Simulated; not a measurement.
Computed results, one entry a study.

```
! title: KZn, from a guessed structure to a relaxed one
! method: DFT, PBE, plane-wave PAW, files of the set soft_1, scalar-relativistic, no spin, cell and ions relaxed at zero pressure; PAW set soft_1 (and 1 further level or step)
! program: unnamed code
! settings of one run: cutoff 420 eV, 7×7×7 k-mesh, Fermi-Dirac occupations, smearing width 0.05 eV, PAW set soft 1
! cost: 2 runs, 3.7 s in all on 4 threads of Arm Neoverse V1, shared host (the runs of this entry)
! notes: Bands cross the Fermi level, so it is a metal or semimetal at this level. The electron count is odd, which forces that without spin polarisation or a larger cell.
! space group, relaxed: Pm-3m
! conventional cell: a = 4.198, b = 4.198, c = 4.198 Å; α = 90.0°, β = 90.0°, γ = 90.0°
! volume per atom: 37.00 Å³ (guess 33.14)
CELL_PARAMETERS angstrom
4.19835 0.00000 0.00000
0.00000 4.19835 0.00000
0.00000 0.00000 4.19835
ATOMIC_POSITIONS crystal
Zn 0.00000 0.00000 0.00000
K 0.50000 0.50000 0.50000
```

[Logs are printed without paths, hosts, clocks, repeated set-up lines and the standing remarks that a program may print on its own settings, such as how far it seeks lower states.]

[Hosts, paths, dates, database ids (printed as entryN), source tags and the programs' standing remarks are cut or masked in the printed files.]
